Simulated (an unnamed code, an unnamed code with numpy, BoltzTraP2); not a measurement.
## Strain and the band edges of K3TeCl (invented, antiperovskite type)

Aim: how do the band edges of K3TeCl (invented, antiperovskite type) move and split under small strains? The cell was relaxed beforehand at this level; its volume lies 23.0 % under that of the starting entry.

Main program and level: unnamed code; DFT PBE, scalar-relativistic, plane waves, PAW.

Report form: the programs' logs are mostly left out.

## (1) The structure

It takes space group Pm-3m (No. 221, cubic). The conventional cell has a = 6.591 Å, b = 6.591 Å, c = 6.591 Å, α = 90.00°, β = 90.00°, γ = 90.00°. Nearest to Cl lie 12 K at 4.66 Å. Nearest to Te lie 6 K at 3.30 Å. Nearest to K lie 2 Te at 3.30 Å. Farther neighbours and most contacts between anions are not listed.

## (2) Tighter thresholds

The runs that follow take small differences, which need a base closer to rest than an ordinary relaxation gives.

Input file input.yaml:

```yaml
crystal:
  lattice:
    - [6.5909014946, 0.0, 0.0]
    - [0.0, 6.5909014946, 0.0]
    - [0.0, 0.0, 6.5909014946]
  atoms:
    - { symbol: Cl, position: [0.0, 0.0, 0.0] }
    - { symbol: Te, position: [0.5, 0.5, 0.5] }
    - { symbol: K, position: [0.5, 0.5, 0.0] }
    - { symbol: K, position: [0.5, 0.0, 0.5] }
    - { symbol: K, position: [0.0, 0.5, 0.5] }
kpoints:
  mp_grid: { grid: [4, 4, 4] }
hamiltonian:
  xc: pbe
scf:
  occupations: { method: fixed }
output:
  forces: true
  stress: true
  eigenvalues: true
  write_density: true
  write_potential: true
  elf: true
  volumetric_format: npy
relax:
  adjacent_minimum: "off"
  f_tol: 0.001
  max_steps: 60
  cell: { stress_tol: 0.01 }
```

Launch:

```sh
$ dft run input.yaml --threads 4 --pin off --max-ram 9216MiB --backend cpu --events-out ev --progress --plain --runs-dir out
```

Elapsed: 3.9 s, on 4 threads of Intel Xeon 6975P-C (Granite Rapids), shared host; peak memory 0.64 GiB; 14 s of CPU time.

Step by step:

```csv
step,energy less that of the first step (eV),largest force component (eV/Å),pressure (GPa),volume (Å³)
1,0.0000,0.0000,-0.03,286.31
2,-0.0001,0.0000,-0.02,286.02
3,-0.0001,0.0000,0.00,285.19
4*,-0.0001,0.0000,0.00,285.19
```

Relaxation steps marked * repeat the geometry before them on a plane-wave basis chosen anew for their cell, so energy and pressure can jump there.

Forces are held to the 48 operations that the run works with; a distortion that breaks them can't arise in this run.

```csv
"conventional cell, symmetrised",before,after,change
a (Å),6.591,6.582,-0.1 %
b (Å),6.591,6.582,-0.1 %
c (Å),6.591,6.582,-0.1 %
volume (Å³/atom),57.26,57.04,-0.4 %
```

Final coordinates:

```xyz
5
Lattice="6.5823 0.0000 0.0000 0.0000 6.5823 0.0000 0.0000 0.0000 6.5823" Properties=species:S:1:pos:R:3 pbc="T T T"
Cl    0.0000    0.0000    0.0000
Te    3.2912    3.2912    3.2912
K     3.2912    3.2912    0.0000
K     3.2912    0.0000    3.2912
K     0.0000    3.2912    3.2912
```

Numbers from this step:

| Quantity | Value |
| --- | --- |
| free energy | -12678.3237 eV |
| pressure | -1.40e-4 GPa |
| energy per atom | -2535.6647 eV |
| volume per atom | 57.04 Å³ |
| VBM k | 0, 0, 0 |
| CBM k | 0, 0, 0 |
| gap on the ground-state mesh | 1.999 eV |
| direct gap on the ground-state mesh | 1.999 eV |

## (3) Curvature at the band edges

The curvature is taken from levels at small steps around each extremum, in 13 directions and at two step lengths.

Input file input.yaml:

```yaml
crystal:
  lattice:
    - [6.582307657, 0.0, 0.0]
    - [0.0, 6.582307657, 0.0]
    - [0.0, 0.0, 6.582307657]
  atoms:
    - { symbol: Cl, position: [0.0, 0.0, 0.0] }
    - { symbol: Te, position: [0.5, 0.5, 0.5] }
    - { symbol: K, position: [0.5, 0.5, 0.0] }
    - { symbol: K, position: [0.5, 0.0, 0.5] }
    - { symbol: K, position: [0.0, 0.5, 0.5] }
kpoints:
  mp_grid: { grid: [4, 4, 4] }
hamiltonian:
  xc: pbe
scf:
  occupations: { method: gaussian, width: 0.01 }
  n_extra_bands: 11
output:
  eigenvalues: true
  eigenstates:
    kpoints:
      - [0.0, 0.0, 0.0]
      - [0.008380854, 0.0, 0.0]
      - [0.0, 0.008380854, 0.0]
      - [0.0, 0.0, 0.008380854]
      - [0.005926159, 0.005926159, 0.0]
      - [0.005926159, -0.005926159, 0.0]
      - [0.005926159, 0.0, 0.005926159]
      - [0.005926159, 0.0, -0.005926159]
      [... 98 more points cut here ...]
checkpoint:
  read: start.run
  write: ck
  compress: false
  write_wavefunctions: false
  write_every: 100000
```

Elapsed: 6.6 s, on 4 threads; peak memory 0.87 GiB.

Numbers from this step:

```
gap                             : 1.999 eV
least direct gap at the extrema : 1.999 eV
```

Principal masses from central differences at 0.008 and 0.03 1/Å; none where several bands meet, where no mass tensor could be fitted or where the gap at the point is too small for a parabola. Band extrema:

```csv
band,point,k1,k2,k3,valleys in the zone,degeneracy,E - E_VBM (eV),direct gap there (eV),m1 (m_e),m2 (m_e),m3 (m_e),DOS mass of one valley (m_e),conductivity mass (m_e),non-parabolicity (1/eV)
conduction,Γ,0,0,0,1,1,1.999,1.999,0.445,0.445,0.445,0.445,0.445,-
valence,Γ,0,0,0,1,3,0,1.999,-,-,-,-,-,-
```

The refined gap is 1.999 eV, within a few meV of the value on the ground-state mesh. The valence top is threefold here, which spin–orbit coupling would split.

## (4) Strained cell: uniform, +0.5 %

Uniform scaling of the cell gives the volume potentials and the stiffness against it.

The cell differs from the one that the last finished run ended in (a 6.582 → 6.615 Å, b 6.582 → 6.615 Å, c 6.582 → 6.615 Å).

Input file input.yaml:

```yaml
crystal:
  lattice:
    - [6.6152191952, 0.0, 0.0]
    - [0.0, 6.6152191952, 0.0]
    - [0.0, 0.0, 6.6152191952]
  atoms:
    - { symbol: Cl, position: [0.0, 0.0, 0.0] }
    - { symbol: Te, position: [0.5, 0.5, 0.5] }
    - { symbol: K, position: [0.5, 0.5, 0.0] }
    - { symbol: K, position: [0.5, 0.0, 0.5] }
    - { symbol: K, position: [0.0, 0.5, 0.5] }
kpoints:
  mp_grid: { grid: [4, 4, 4] }
hamiltonian:
  xc: pbe
scf:
  occupations: { method: gaussian, width: 0.01 }
  n_extra_bands: 9
output:
  forces: true
  stress: true
  eigenvalues: true
  eigenstates: { kpoints: [[0.0, 0.0, 0.0], [0.0, 0.0, 0.0]] }
  write_potential: true
  volumetric_format: npy
```

Elapsed: 1.3 s, on 4 threads; peak memory 0.63 GiB; 4.4 s of CPU time.

From the run's Fermi level; bands 1 to 25 are filled. Levels at the listed points:

```csv
k1,k2,k3,band 23 (eV),band 24 (eV),band 25 (eV),band 26 (eV),band 27 (eV),band 28 (eV)
0,0,0,-0.9984,-0.9984,-0.9984,0.9984,3.082,3.082
0,0,0,-0.9984,-0.9984,-0.9984,0.9984,3.082,3.082
```

The pressure is -0.12 GPa.

The run ends at a pressure of -0.12 GPa.

## (5) Strained cell: uniform, -0.5 %

The opposite sign, so that central differences cancel the even orders.

The cell differs from the one that the last finished run ended in (a 6.615 → 6.549 Å, b 6.615 → 6.549 Å, c 6.615 → 6.549 Å).

Changes to input.yaml since step 4:

```diff
@@ -2,5 +2,5 @@
   lattice:
-    - [6.6152191952, 0.0, 0.0]
-    - [0.0, 6.6152191952, 0.0]
-    - [0.0, 0.0, 6.6152191952]
+    - [6.5493961187, 0.0, 0.0]
+    - [0.0, 6.5493961187, 0.0]
+    - [0.0, 0.0, 6.5493961187]
   atoms:
```

Wall time 1.3 s (4 threads); peak memory 0.62 GiB.

From the run's Fermi level; bands 1 to 25 are filled. Levels at the listed points:

```csv
k1,k2,k3,band 23 (eV),band 24 (eV),band 25 (eV),band 26 (eV),band 27 (eV),band 28 (eV)
0,0,0,-1,-1,-1,1,3.095,3.095
0,0,0,-1,-1,-1,1,3.095,3.095
```

The pressure is 0.13 GPa.

The run ends at a pressure of 0.13 GPa.

## (6) Strained cell: along z, +0.5 %

A stretch along z lowers the symmetry: it can split degenerate edges and shift valleys on the z axis against those on x and y.

The cell differs from the one that the last finished run ended in (a 6.549 → 6.582 Å, b 6.549 → 6.582 Å, c 6.549 → 6.615 Å).

Changes to input.yaml since step 5:

```diff
@@ -2,5 +2,5 @@
   lattice:
-    - [6.5493961187, 0.0, 0.0]
-    - [0.0, 6.5493961187, 0.0]
-    - [0.0, 0.0, 6.5493961187]
+    - [6.582307657, 0.0, 0.0]
+    - [0.0, 6.582307657, 0.0]
+    - [0.0, 0.0, 6.6152191952]
   atoms:
```

It took 2 s on 4 threads; peak memory 0.67 GiB.

From the run's Fermi level; bands 1 to 25 are filled. Levels at the listed points:

```csv
k1,k2,k3,band 23 (eV),band 24 (eV),band 25 (eV),band 26 (eV),band 27 (eV),band 28 (eV)
0,0,0,-1.009,-0.9973,-0.9973,0.9973,3.073,3.097
0,0,0,-1.009,-0.9973,-0.9973,0.9973,3.073,3.097
```

At this level the gap is 1.99 eV on the k-mesh of the self-consistent run, which can miss the band edges.

## (7) Strained cell: along z, -0.5 %

The same strain reversed: the difference of the two runs gives the linear term.

The cell differs from the one that the last finished run ended in (c 6.615 → 6.549 Å).

Changes to input.yaml since step 6:

```diff
@@ -4,3 +4,3 @@
     - [0.0, 6.582307657, 0.0]
-    - [0.0, 0.0, 6.6152191952]
+    - [0.0, 0.0, 6.5493961187]
   atoms:
```

Run time: 2.2 s. Hardware: 4 threads; peak memory 0.66 GiB.

From the run's Fermi level; bands 1 to 25 are filled. Levels at the listed points:

```csv
k1,k2,k3,band 23 (eV),band 24 (eV),band 25 (eV),band 26 (eV),band 27 (eV),band 28 (eV)
0,0,0,-1.008,-1.008,-0.9959,0.9959,3.075,3.1
0,0,0,-1.008,-1.008,-0.9959,0.9959,3.075,3.1
```

The run ends at a pressure of 0.04 GPa.

## (8) Strained cell: shear along [111], +0.5 %

A shear along [111] gives the trigonal potential and C44.

The cell differs from the one that the last finished run ended in (c 6.549 → 6.582 Å, α 90.0 → 89.4°, β 90.0 → 89.4°, γ 90.0 → 89.4°).

Changes to input.yaml since step 7:

```diff
@@ -2,5 +2,5 @@
   lattice:
-    - [6.582307657, 0.0, 0.0]
-    - [0.0, 6.582307657, 0.0]
-    - [0.0, 0.0, 6.5493961187]
+    - [6.582307657, 0.0329115383, 0.0329115383]
+    - [0.0329115383, 6.582307657, 0.0329115383]
+    - [0.0329115383, 0.0329115383, 6.582307657]
   atoms:
```

It took 1.7 s on 4 threads; peak memory 0.64 GiB; 5.8 s of CPU time.

From the run's Fermi level; bands 1 to 25 are filled. Levels at the listed points:

```csv
k1,k2,k3,band 23 (eV),band 24 (eV),band 25 (eV),band 26 (eV),band 27 (eV),band 28 (eV)
0,0,0,-1.011,-0.9971,-0.9971,0.997,3.087,3.087
0,0,0,-1.011,-0.9971,-0.9971,0.997,3.087,3.087
```

The run ends at a pressure of 0.00 GPa.

## (9) Strained cell: shear along [111], -0.5 %

The cell differs from the one that the last finished run ended in (α 89.4 → 90.6°, β 89.4 → 90.6°, γ 89.4 → 90.6°).

Changes to input.yaml since step 8:

```diff
@@ -2,5 +2,5 @@
   lattice:
-    - [6.582307657, 0.0329115383, 0.0329115383]
-    - [0.0329115383, 6.582307657, 0.0329115383]
-    - [0.0329115383, 0.0329115383, 6.582307657]
+    - [6.582307657, -0.0329115383, -0.0329115383]
+    - [-0.0329115383, 6.582307657, -0.0329115383]
+    - [-0.0329115383, -0.0329115383, 6.582307657]
   atoms:
```

Wall time 1.6 s (4 threads); peak memory 0.63 GiB; 5.5 s of CPU time.

From the run's Fermi level; bands 1 to 25 are filled. Levels at the listed points:

```csv
k1,k2,k3,band 23 (eV),band 24 (eV),band 25 (eV),band 26 (eV),band 27 (eV),band 28 (eV)
0,0,0,-1.009,-1.009,-0.9946,0.9946,3.084,3.084
0,0,0,-1.009,-1.009,-0.9946,0.9946,3.084,3.084
```

The run ends at a pressure of 0.00 GPa.

## (10) Deformation potentials

Levels of different cells share no zero. Differences between bands need none; single edges are taken against the potential at the nuclei and a deep semicore band.

This step: DFT PBE, scalar-relativistic, plane waves, PAW (unnamed code with numpy post-processing).

This step gave:

```
bulk modulus                            : 8.5 GPa
conduction volume potential             : -0.265 eV, from the deepest semicore band
valence volume potential                : -0.123 eV, from the deepest semicore band
C11                                     : 23.8 GPa
C12                                     : 0.9 GPa
C44                                     : 1.6 GPa
shear deformation potential b           : -0.786 eV (Bir-Pikus, valence band at Γ)
shear deformation potential d           : -0.539 eV (Bir-Pikus, valence band at Γ)
effective acoustic potentials           : 0.26, 1.49 eV, electrons and holes, as the scattering model takes them: the volume part, with a shear part where a uniaxial potential or b and d were obtained; below cubic symmetry the r.m.s. over the strain directions that were run, each counted once
volume deformation potential of the gap : -0.141 eV, dE_gap/dlnV
pressure coefficient of the gap         : 16.6 meV/GPa
```

Central differences at +-0.005; hydro per unit volume strain; trig: xy = yz = xz; mean over a degenerate set; potential at the nuclei: smooth potential under a Gaussian of 0.2 Å, mean over atoms; neither reference gives absolute potentials. Deformation, by row:

```csv
strain,band,point,kx (Å⁻¹),ky (Å⁻¹),kz (Å⁻¹),"dE/d(strain), from the electrostatic potential at the nuclei (eV)",the same from the deepest semicore band (eV),lowest branch less the mean (eV),highest branch less the mean (eV)
hydro,conduction,Γ,0,0,0,0.448,-0.265,-,-
hydro,valence,Γ,0,0,0,0.589,-0.123,0,0
zz,conduction,Γ,0,0,0,0.447,-0.264,-,-
zz,valence,Γ,0,0,0,0.588,-0.123,-1.573,0.786
trig,conduction,Γ,0,0,0,0.001,0,-,-
trig,valence,Γ,0,0,0,-0.002,-0.002,-1.868,0.934
```

One per cent more volume, by uniform scaling, moves the gap of 2.00 eV by -1 meV.

## (11) Results

| Property | Result |
| --- | --- |
| bulk modulus | 8.5 GPa |
| conduction volume potential | -0.265 eV, from the deepest semicore band |
| valence volume potential | -0.123 eV, from the deepest semicore band |
| C11 | 23.8 GPa |
| C12 | 0.9 GPa |
| C44 | 1.6 GPa |
| shear deformation potential b | -0.786 eV (Bir-Pikus, valence band at Γ) |
| shear deformation potential d | -0.539 eV (Bir-Pikus, valence band at Γ) |
| effective acoustic potentials | 0.26, 1.49 eV, electrons and holes, as the scattering model takes them: the volume part, with a shear part where a uniaxial potential or b and d were obtained; below cubic symmetry the r.m.s. over the strain directions that were run, each counted once |
| volume deformation potential of the gap | -0.141 eV, dE_gap/dlnV |
| pressure coefficient of the gap | 16.6 meV/GPa |

**Reading.** The gap changes by -0.14 eV per unit of uniform volume strain, and by 17 meV per GPa of hydrostatic pressure. The gap hardly moves with uniform scaling of the cell. Differences between bands need no reference. Shifts of a single edge depend on the reference, and neither one used here is absolute. Spin–orbit coupling is left out, which can shift and split bands of the heavier elements. The structure was built on a prototype and is not known to exist; its stability against other structures was not tested. A zone-centre mode is imaginary: this structure is unstable and would distort.

[Launcher and loader lines and one remark on files are left out of these logs.]

[Logs are printed without paths, hosts, clocks, repeated set-up lines and the standing remarks that a program may print on its own settings, such as how far it seeks lower states.]

[Hosts, paths, dates, database ids (printed as entryN), source tags and the programs' standing remarks are cut or masked in the printed files.]
